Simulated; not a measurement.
# 1T-SbSeI bilayer (AA) in a perpendicular field, part 3 of 3

Aim: how the 1T-SbSeI bilayer (AA) screens a field along its normal, and what the field does to its bands. A positive field points along +c.

Plane-wave DFT, PBE-D3(BJ), built-in PAW (the session's first sound run).

So far, gap along the path (eV): step 3 (single point, field 0) 1.22; step 5 (field -0.03 V/Å) 1.22; step 6 (field 0.15 V/Å) 1.19; step 7 (field 0.25 V/Å) 1.14; step 8 (field -0.25 V/Å) 1.18.

## (9) Response, atoms held

This step: plane-wave DFT, PBE-D3(BJ), built-in PAW; response to a field along the normal, atoms held.

The dipoles give the slope, and the difference of two potentials shows where the field is screened.

Numbers from this step:

```
equivalent conductor thickness p/(ε₀AE) : 11.63 Å
distance between the outer atoms        : 10.21 Å
```

The dipole of the cell by applied field:

```tsv
applied field (V/Å)	dipole of the cell (e·Å)
-0.250	-0.233
-0.030	-0.0268
0.000	0.00122
0.030	0.0293
0.150	0.142
0.250	0.235
```

Local field over the applied field, running mean. From the potentials at -0.03 and 0.03 V/Å; running mean over 2.5 Å. Table of local field over applied field by z:

```tsv
z (Å)	local field over applied field
5	0.995
6	0.961
7	0.780
8	0.437
9	0.136
10	0.0391
11	0.0222
12	0.0502
13	0.177
14	0.255
15	0.182
16	0.0577
17	0.0246
18	0.0255
19	0.116
20	0.415
21	0.754
22	0.950
23	0.993
24	0.999
```

Electrons, planar mean, per unit field. The induced electron density by z:

z (Å), induced electron density (e/Å³ per V/Å) and a bar from the least value:
```
      4.5    0.00001 ##############
      5.0    0.00002 ##############
      5.5    0.00006 ##############
      6.0    0.00018 ###############
      6.5    0.00052 ################
      7.0    0.00132 ####################
      7.5    0.00277 ###########################
      8.0    0.00346 ##############################
      8.5    0.00164 ######################
      9.0    0.00071 #################
      9.5    0.00019 ###############
     10.0   -0.00028 #############
     10.5   -0.00013 #############
     11.0    0.00037 ################
     11.5    0.00045 ################
     12.0   -0.00054 ###########
     12.5   -0.00074 ###########
     13.0   -0.00131 ########
     13.5   -0.00166 ######
     14.0   -0.00013 #############
     14.5    0.00171 ######################
     15.0    0.00143 #####################
     15.5    0.00077 ##################
     16.0    0.00003 ##############
     16.5   -0.00012 #############
     17.0   -0.00018 #############
     17.5    0.00019 ###############
     18.0    0.00062 #################
     18.5   -0.00050 ############
     19.0   -0.00091 ##########
     19.5   -0.00150 #######
     20.0   -0.00301 
     20.5   -0.00290 #
     21.0   -0.00153 #######
     21.5   -0.00064 ###########
     22.0   -0.00024 #############
     22.5   -0.00009 ##############
     23.0   -0.00003 ##############
     23.5   -0.00001 ##############
     24.0    0.00000 ##############
```

The smaller of the gaps on the path and on the k-mesh, counted as 0 under 0.03 eV. The gap by applied field:

```tsv
applied field (V/Å)	gap (eV)
-0.250	1.18
-0.030	1.22
0.000	1.22
0.030	1.22
0.150	1.19
0.250	1.14
```

By hand: between -0.03 and 0.03 V/Å the dipole changes by 0.05614 e·Å, a slope of 0.9357 e·Å²/V. A perfect conductor of thickness t has p = ε₀AEt, so t = 180.95 × 0.9357 / 14.558 = 11.63 Å (e/ε₀ = 180.95 V·Å, A in Å²).

The induced dipole is that of a conductor 11.63 Å thick.

## (10) With spin-orbit coupling

This step: plane-wave DFT, PBE, fully relativistic PAW with spin-orbit coupling.

Heavy atoms split their bands by spin-orbit coupling, so this run uses fully relativistic files and two-component states.

Contents of input.yaml:

```yaml
crystal:
  lattice:
    - [4.1000626006, 0.0, 0.0]
    - [-2.0500313003, 3.5507583693, 0.0]
    - [0.0, 0.0, 28.2137879383]
  atoms:
    - { symbol: I, position: [0.6666666667, 0.3333333333, 0.3189929697] }
    - { symbol: Sb, position: [0.0, 0.0, 0.3939399921] }
    - { symbol: Se, position: [0.3333333333, 0.6666666667, 0.4468427802] }
    - { symbol: I, position: [0.6666666667, 0.3333333333, 0.5532334949] }
    - { symbol: Sb, position: [0.0, 0.0, 0.6282235122] }
    - { symbol: Se, position: [0.3333333333, 0.6666666667, 0.6810070303] }
kpoints:
  mp_grid: { grid: [12, 12, 1] }
  band_path: { path: [[0, 0, 0], [0.12, 0, 0]], npoints: 24 }
hamiltonian:
  xc: pbe
  pseudopotentials: { kind: paw_fr }
magnetization:
  noncollinear: true
  spin_orbit: true
scf:
  occupations: { method: fermi_dirac, width: 0.02585 }
  convergence: { dr2_threshold: 1.0e-09 }
efield:
  axis: 3
  dipole_correction: true
  ramp_position: 0.97
  ramp_width: 0.06
  amplitude: 0
output:
  write_potential: true
  write_density: true
  volumetric_format: npy
```

On the command line:

```console
$ dft run input.yaml --threads 4 --pin off --max-ram 6144MiB --backend cpu --events-out ev --progress --plain --runs-dir out
```

Numbers of over 12 decimals in the logs are rounded to 6 here.

The program printed:

```text
[...]
non-collinear run that drives no moment, with spin-orbit: no starting moment large enough to seed its density (crystal.atoms[].spin), no starting occupations that ask for one, no magnetisation constraint and no magnetic field, so the semilocal B_xc is pinned to zero
Crystal: 6 atoms, lattice volume = 410.746 Å³
Basis set: ecut = 420 eV, 7967 PW (Γ)
Bands: 116, of which v1, the nominal top of the filled ones, is band 96 counted from 1 (95 counted from 0)
Symmetry: 6 space group operations + 6 with time reversal
[...]
k-points: 19 of 144 (time reversal used)
Projection manifold: j_resolved (fully-relativistic pseudo-atomic orbitals)
[...]
SCF iter   1: F=—  HF=-38946.458884 eV  |F-HF|=—  |Δ(HF+E_count)|=         —  Δρ=1.57e-2  dr2=2.42e0  dr2_m=0.00e0 (ungated)  ethr=2.55e-3  |M|=0.00e0 ∫|m|=0.00e0 μB  |m|>n=0.0e0 m-floor=0.0e0 τ_xc=0.0e0  β_m=0.30  p=-0.000 e·Å  D=-1.02e-6 V/Å  ΔV_dip=0.00 eV  dr2_dipole=2.50e-2  V_vac-E_F(+/−)=4.93/4.93 eV  ⟨swp⟩=3.3  Hψ=13915  notcnv=0
[...]
spin=Noncollinear: Resta preconditioning applied to the charge; magnetization (m_x, m_y, m_z) channels mix plain (no charge-response kernel on spin).
SCF iter   2: F=—  HF=-38946.016518 eV  |F-HF|=—  |Δ(HF+E_count)|=   4.42e-1  Δρ=8.47e-3  dr2=5.38e-1  dr2_m=0.00e0 (ungated)  ethr=2.52e-3  |M|=0.00e0 ∫|m|=0.00e0 μB  |m|>n=0.0e0 m-floor=0.0e0 τ_xc=0.0e0  β_m=0.38  p=-0.044 e·Å  D=-1.95e-2 V/Å  ΔV_dip=0.55 eV  dr2_dipole=6.23e-2  V_vac-E_F(+/−)=5.38/4.83 eV  ⟨swp⟩=3.4  Hψ=3941  notcnv=0  defer=103
[...]
SCF iter  15: F=-38945.942213 eV  HF=-38945.942213 eV  |F-HF|=6.55e-11  |Δ(HF+E_count)|=   1.19e-9  Δρ=1.19e-7  dr2=2.03e-10  dr2_m=0.00e0 (ungated)  ethr=1.04e-12  |M|=0.00e0 ∫|m|=0.00e0 μB  |m|>n=0.0e0 m-floor=0.0e0 τ_xc=0.0e0  p=-0.000 e·Å  D=-1.79e-4 V/Å  ΔV_dip=0.01 eV  dr2_dipole=3.73e-11  V_vac-E_F(+/−)=4.89/4.89 eV  ⟨swp⟩=13.3  Hψ=9173  notcnv=0
SCF 1 converged in 15 iterations: F = -38945.942213 eV  dr2 = 2.03e-10
[...]
SCF converged after 15 iterations
Magnetization: |M| = 0.0000 μB,  M = (+0.0000, +0.0000, +0.0000) μB
Absolute magnetization: 0.0000 μB (∫|m|)
  site 0: m = (+0.0000, +0.0000, +0.0000) μB, |m| = 0.0000 μB  (R = 1.31 Å)
  site 1: m = (+0.0000, +0.0000, +0.0000) μB, |m| = 0.0000 μB  (R = 1.15 Å)
  site 2: m = (+0.0000, +0.0000, +0.0000) μB, |m| = 0.0000 μB  (R = 1.15 Å)
  site 3: m = (+0.0000, +0.0000, +0.0000) μB, |m| = 0.0000 μB  (R = 1.31 Å)
  site 4: m = (+0.0000, +0.0000, +0.0000) μB, |m| = 0.0000 μB  (R = 1.15 Å)
  site 5: m = (+0.0000, +0.0000, +0.0000) μB, |m| = 0.0000 μB  (R = 1.15 Å)
Free energy (F): -38945.942213 eV
[...]
Internal energy: -38945.942213 eV  (E = F + TS)
E sigma→0 (E₀):  -38945.942213 eV
Fermi energy:    1.125093 eV
Dipole field:    D = -0.000173 V/Å  (p = -0.000393 e·Å, saw-weighted, corrected)
Work function:   Φ+ = 4.8913 eV   Φ− = 4.8865 eV
[...]
--- Band table (eV; the first three rows and the last of 19) ---
  k-point 0: bands = [... 92 lower, 0.0571, 0.0571, 0.3409, 0.3409, 1.6282, 1.6282, 1.7925, 1.7925, ... 16 higher]
  k-point 1: bands = [... 92 lower, 0.1571, 0.2247, 0.5079, 0.5890, 1.6352, 1.7870, 1.9882, 2.1560, ... 16 higher]
  k-point 2: bands = [... 92 lower, 0.3429, 0.3589, 0.5634, 0.5750, 1.8529, 2.0113, 2.1614, 2.3495, ... 16 higher]
  k-point 18: bands = [... 92 lower, -0.4431, -0.2902, 0.0327, 0.1943, 2.9086, 2.9679, 3.1225, 3.2085, ... 16 higher]
```

Wall time 94 s (4 threads of Intel Xeon 6975P-C (Granite Rapids), shared host); peak memory 4.2 GiB; 6.2 min of CPU time.

Numbers from this step:

- gap on the k-mesh: 1.039 eV
- dipole along the normal: -3.93e-4 e·Å
- gap along the path: 0.9640 eV
- smallest direct gap along the path: 1.036 eV
- ionisation energy, upper face: 5.416 eV
- electron affinity, upper face: 4.452 eV
- gap, the smaller of path and mesh: 0.9640 eV

The electronic bands at the labelled points (eV, zero at the Fermi level of the run, which the smearing sets inside the gap):

```tsv
point	band 93	band 94	band 95	band 96	band 97	band 98	band 99	band 100
Γ	-1.07	-1.07	-0.78	-0.78	0.50	0.50	0.67	0.67
halfway	-1.10	-1.03	-0.68	-0.59	0.46	0.62	0.80	0.90
end	-0.78	-0.74	-0.57	-0.53	0.62	0.78	0.89	1.13
```

The gap is 0.96 eV, with the valence edge 5.42 eV and the conduction edge 4.45 eV under the upper vacuum level.

## (11) Spin splitting near the zone centre, field 0

This step: plane-wave DFT, PBE, fully relativistic PAW with spin-orbit coupling; spin splitting near the zone centre.

Levels that meet at the zone centre are followed outwards; a split that grows in proportion to k gives the Rashba parameter as ΔE/2k.

This step gave:

```yaml
largest_split_over_2k_that_stays_linear_in_k: 1.927 eV Å
```

Groups of levels that meet at the zone centre and whose split, tested at two k, grows in proportion to k or stays under 1 meV; groups that fail this test are left out. Spin splitting, by row:

```tsv
level at the first point (eV from the Fermi level)	states	split at k = 0.027 1/A (eV)	split over 2k (eV Å)
-2.463	2	0.0329	0.6197
-1.718	2	0.0468	0.8816
-0.7842	2	0.0365	0.6876
0.5031	2	0.1023	1.927
1.251	2	0.0691	1.302
1.41	2	0.0317	0.5971
1.61	2	1.00e-4	0
```

## (12) With spin-orbit coupling, field 0.2 V/Å

This step: plane-wave DFT, PBE, fully relativistic PAW with spin-orbit coupling.

The same in a field along the normal.

input.yaml: that of step 10 with these lines changed.

```diff
@@ -29,3 +29,3 @@
   ramp_width: 0.06
-  amplitude: 0
+  amplitude: 0.2
 output:
```

The program printed:

```text
[...]
Crystal: 6 atoms, lattice volume = 410.746 Å³
Basis set: ecut = 420 eV, 7967 PW (Γ)
Bands: 116, of which v1, the nominal top of the filled ones, is band 96 counted from 1 (95 counted from 0)
Symmetry: 6 space group operations + 6 with time reversal
[...]
k-points: 19 of 144 (time reversal used)
[...]
k-point 0: bands = [... 92 lower, 0.0221, 0.0221, 0.3406, 0.3406, 1.5564, 1.5564, 1.8352, 1.8352, ... 16 higher]
  k-point 1: bands = [... 92 lower, 0.1874, 0.2626, 0.4980, 0.5734, 1.6192, 1.7921, 1.9438, 2.1570, ... 16 higher]
  k-point 2: bands = [... 92 lower, 0.3429, 0.3513, 0.5613, 0.5767, 1.8423, 1.9979, 2.1672, 2.3546, ... 16 higher]
  k-point 18: bands = [... 92 lower, -0.4550, -0.3043, 0.0241, 0.1849, 2.9096, 2.9554, 3.1224, 3.1934, ... 16 higher]
[key lines of the parts left out:]
SCF converged after 14 iterations
Magnetization: |M| = 0.0000 μB,  M = (+0.0000, +0.0000, +0.0000) μB
Free energy (F): -38945.960890 eV
Fermi energy:    1.096476 eV
Dipole field:    D = 0.082444 V/Å  (p = 0.187142 e·Å, saw-weighted, corrected)
```

Run time: 93 s. Hardware: 4 threads; peak memory 4.2 GiB.

This step gave:

```yaml
gap_on_the_k_mesh: 0.9797 eV
dipole_along_the_normal: 0.1871 e·Å
gap_along_the_path: 0.9307 eV
smallest_direct_gap_along_the_path: 1.024 eV
gap_the_smaller_of_path_and_mesh: 0.9307 eV
```

The dipole is 0.187 e·Å, and the gap 0.931 eV.

## (13) Spin splitting near the zone centre, field 0.2 V/Å

This step: plane-wave DFT, PBE, fully relativistic PAW with spin-orbit coupling; spin splitting near the zone centre.

This step gave:

- largest split over 2k that stays linear in k: 1.684 eV Å

## (14) A changed input: efield.amplitude = -0.3 and efield.ramp_width = 0.04

This step: plane-wave DFT, PBE-D3(BJ), built-in PAW.

A run with a changed input: it repeats the earlier run at 0.03 V/Å with efield.amplitude from 0.03 to -0.3 and efield.ramp_width from 0.06 to 0.04.

input.yaml, the sections that differ from step 12:

```yaml
kpoints:
  mp_grid: { grid: [12, 12, 1] }
  band_path:
    path: [[0, 0, 0], [0.5, 0, 0], [0.33333333, 0.33333333, 0], [0, 0, 0]]
    npoints: 16
hamiltonian:
  xc: pbe
  dispersion: d3bj
scf:
  occupations: { method: fermi_dirac, width: 0.02585 }
  convergence: { dr2_threshold: 1.0e-10 }
efield:
  axis: 3
  dipole_correction: true
  ramp_position: 0.97
  ramp_width: 0.04
  amplitude: -0.3
# crystal, output: as in step 12
# magnetization: removed
```

The program printed:

```text
[...]
Crystal: 6 atoms, lattice volume = 410.746 Å³
Basis set: ecut = 420 eV, 7967 PW (Γ)
Bands: 58, of which v1, the nominal top of the filled ones, is band 48 counted from 1 (47 counted from 0)
Symmetry: 6 space group operations
[...]
k-points: 19 of 144 (time reversal used)
[...]
SCF iter  15: F=-38936.669543 eV  HF=-38936.669543 eV  |F-HF|=3.64e-11  |Δ(HF+E_count)|=  8.73e-11  Δρ=5.99e-8  dr2=2.64e-11  ethr=1.00e-12  p=-0.280 e·Å  D=-1.23e-1 V/Å  ΔV_dip=3.48 eV  dr2_dipole=4.10e-12  V_vac-E_F(+/−)=2.54/7.04 eV  ⟨swp⟩=13.8  Hψ=3950  notcnv=0
SCF 1 converged in 15 iterations: F = -38936.669543 eV  dr2 = 2.64e-11
[...]
SCF converged after 15 iterations
Free energy (F): -38936.669543 eV
[...]
Internal energy: -38936.669543 eV  (E = F + TS)
E sigma→0 (E₀):  -38936.669543 eV
Fermi energy:    1.194314 eV
Dipole field:    D = -0.123285 V/Å  (p = -0.279847 e·Å, saw-weighted, corrected)
Work function:   not extracted (applied field tilts the vacuum); planar V_es + V_field profile in the machine report
[...]
--- Band table (eV; the first three rows and the last of 19) ---
  k-point 0: bands = [... 44 lower, -0.4499, -0.1932, -0.1932, 0.2525, 1.7541, 1.9509, 2.3412, 2.3412, ... 6 higher]
  k-point 1: bands = [... 44 lower, -0.5345, -0.1976, -0.0132, 0.5018, 1.8194, 2.1268, 2.4556, 2.4808, ... 6 higher]
  k-point 2: bands = [... 44 lower, -0.5931, -0.2487, 0.1851, 0.5412, 1.9102, 2.3226, 2.7254, 2.9070, ... 6 higher]
  k-point 18: bands = [... 44 lower, -1.0260, -1.0193, -0.4750, 0.0817, 2.9300, 3.0224, 3.6910, 3.7215, ... 6 higher]
```

The job ended after 14 s (4 threads; peak memory 1.2 GiB).

This step gave:

* gap on the k-mesh: 1.161 eV
* dipole along the normal: -0.2798 e·Å
* gap along the path: 1.161 eV
* smallest direct gap along the path: 1.306 eV
* gap, the smaller of path and mesh: 1.161 eV

The electronic bands at the labelled points (eV, zero at the Fermi level of the run, which the smearing sets inside the gap):

```tsv
point	band 45	band 46	band 47	band 48	band 49	band 50	band 51	band 52
Γ	-1.64	-1.39	-1.39	-0.94	0.56	0.76	1.15	1.15
halfway	-1.91	-1.55	-1.38	-0.91	0.87	1.40	1.80	2.05
M	-2.16	-2.13	-1.78	-1.50	0.95	1.47	1.99	2.08
halfway	-2.33	-2.20	-1.52	-1.21	1.62	1.77	1.97	2.32
K	-2.22	-2.21	-1.67	-1.11	1.74	1.83	2.50	2.53
halfway	-2.26	-1.78	-1.08	-0.77	1.23	1.48	1.94	1.97
Γ	-1.64	-1.39	-1.39	-0.94	0.56	0.76	1.15	1.15
```

```tsv
quantity	this run	earlier run	difference
dipole along the normal (e·Å)	-0.2798	0.02930	-0.31
gap along the path (eV)	1.161	1.217	-0.056
smallest direct gap along the path (eV)	1.306	1.427	-0.12
gap on the k-mesh (eV)	1.161	1.217	-0.056
```

The applied field differs, and the slope found earlier predicts a dipole of -0.279 e·Å; this run gives -0.280 e·Å, in line with it.

Besides the dipole, what moves beyond 0.01 in its unit (for the dipole 0.5 % and 5e-5 e·Å): smallest direct gap along the path (-0.121 eV), gap on the k-mesh (-0.0563 eV) and gap along the path (-0.0562 eV).

## (15) The same run with other settings: efield.ramp_width = 0.15

Another changed input: it repeats the earlier run at 0.03 V/Å with efield.ramp_width from 0.06 to 0.15.

input.yaml: that of step 14 with these lines changed.

```diff
@@ -27,4 +27,4 @@
   ramp_position: 0.97
-  ramp_width: 0.04
-  amplitude: -0.3
+  ramp_width: 0.15
+  amplitude: 0.03
 output:
```

The program printed:

```text
[...]
Crystal: 6 atoms, lattice volume = 410.746 Å³
Basis set: ecut = 420 eV, 7967 PW (Γ)
Bands: 58, of which v1, the nominal top of the filled ones, is band 48 counted from 1 (47 counted from 0)
Symmetry: 6 space group operations
[...]
k-points: 19 of 144 (time reversal used)
[...]
SCF iter  15: F=-38936.628228 eV  HF=-38936.628228 eV  |F-HF|=7.28e-12  |Δ(HF+E_count)|=  2.18e-11  Δρ=4.66e-8  dr2=4.86e-11  ethr=1.00e-12  p=0.029 e·Å  D=1.29e-2 V/Å  ΔV_dip=-0.36 eV  dr2_dipole=2.20e-11  V_vac-E_F(+/−)=5.03/4.70 eV  ⟨swp⟩=2.1  Hψ=1977  notcnv=0
SCF 1 converged in 15 iterations: F = -38936.628228 eV  dr2 = 4.86e-11
[...]
SCF converged after 15 iterations
Free energy (F): -38936.628228 eV
[...]
Internal energy: -38936.628228 eV  (E = F + TS)
E sigma→0 (E₀):  -38936.628228 eV
Fermi energy:    1.163183 eV
Dipole field:    D = 0.012908 V/Å  (p = 0.029300 e·Å, saw-weighted, corrected)
Work function:   not extracted (applied field tilts the vacuum); planar V_es + V_field profile in the machine report
[...]
--- Band table (eV; the first three rows and the last of 19) ---
  k-point 0: bands = [... 44 lower, -0.3100, -0.3044, -0.3044, 0.2584, 1.7421, 1.9721, 2.4514, 2.4514, ... 6 higher]
  k-point 1: bands = [... 44 lower, -0.4197, -0.3030, 0.1088, 0.4790, 1.9033, 2.0862, 2.5383, 2.5649, ... 6 higher]
  k-point 2: bands = [... 44 lower, -0.4879, -0.3413, 0.2935, 0.4980, 1.9863, 2.3122, 2.8303, 2.9623, ... 6 higher]
  k-point 18: bands = [... 44 lower, -1.0698, -1.0207, -0.4161, 0.0567, 2.9992, 3.0728, 3.7045, 3.7078, ... 6 higher]
```

It took 14 s on 4 threads; peak memory 1.2 GiB.

Numbers from this step:

```
gap on the k-mesh                  : 1.217 eV
dipole along the normal            : 0.02930 e·Å
gap along the path                 : 1.217 eV
smallest direct gap along the path : 1.427 eV
gap, the smaller of path and mesh  : 1.217 eV
```

The electronic bands at the labelled points (eV, zero at the Fermi level of the run, which the smearing sets inside the gap):

```tsv
point	band 45	band 46	band 47	band 48	band 49	band 50	band 51	band 52
Γ	-1.47	-1.47	-1.47	-0.90	0.58	0.81	1.29	1.29
halfway	-1.78	-1.60	-1.27	-0.90	0.97	1.42	1.93	2.12
M	-2.05	-2.05	-1.82	-1.47	1.04	1.49	2.07	2.18
halfway	-2.35	-2.20	-1.35	-1.28	1.76	1.81	2.06	2.30
K	-2.23	-2.18	-1.58	-1.11	1.84	1.91	2.54	2.54
halfway	-2.13	-1.80	-0.92	-0.82	1.39	1.51	1.95	2.07
Γ	-1.47	-1.47	-1.47	-0.90	0.58	0.81	1.29	1.29
```

```tsv
quantity	this run	earlier run	difference
dipole along the normal (e·Å)	0.02930	0.02930	-1.3e-6
gap along the path (eV)	1.217	1.217	2.0e-6
smallest direct gap along the path (eV)	1.427	1.427	1.0e-6
gap on the k-mesh (eV)	1.217	1.217	8.5e-7
```

Nothing in the table moves by 0.01 in its unit (for the dipole 0.5 % and 5e-5 e·Å).

## (16) What came out

| Property | Result |
| --- | --- |
| gap without field | 1.22 eV |
| ionisation energy, upper face | 5.46 eV |
| electron affinity, upper face | 4.24 eV |
| equivalent conductor thickness, atoms held | 11.6 Å |
| largest split over 2k that stays linear in k at 0 V/Å | 1.93 eV Å |
| largest split over 2k that stays linear in k at 0.2 V/Å | 1.68 eV Å |

What this shows: The induced dipole equals that of a perfect conductor 11.63 Å thick, while the outer atoms lie 10.21 Å apart; an out-of-plane ε follows only once a thickness t is chosen, by 1 − 1/ε = 11.63 Å / t. The gap goes from 1.22 eV to 1.18 eV at -0.25 V/Å. With the field reversed the gap is 1.14 eV at 0.25 V/Å. Semilocal functionals give gaps that are too small, and excitons are not included. The field series itself is without spin-orbit coupling.

[Logs are printed without paths, hosts, clocks, repeated set-up lines and the standing remarks that a program may print on its own settings, such as how far it seeks lower states.]

[Hosts, paths, dates, database ids (printed as entryN), source tags and the programs' standing remarks are cut or masked in the printed files.]

[Maps of the electrostatic potential energy from the program leave out the sawtooth potential of an applied field or a dipole correction, so their vacuum need not be flat; planar profiles and work functions include it.]
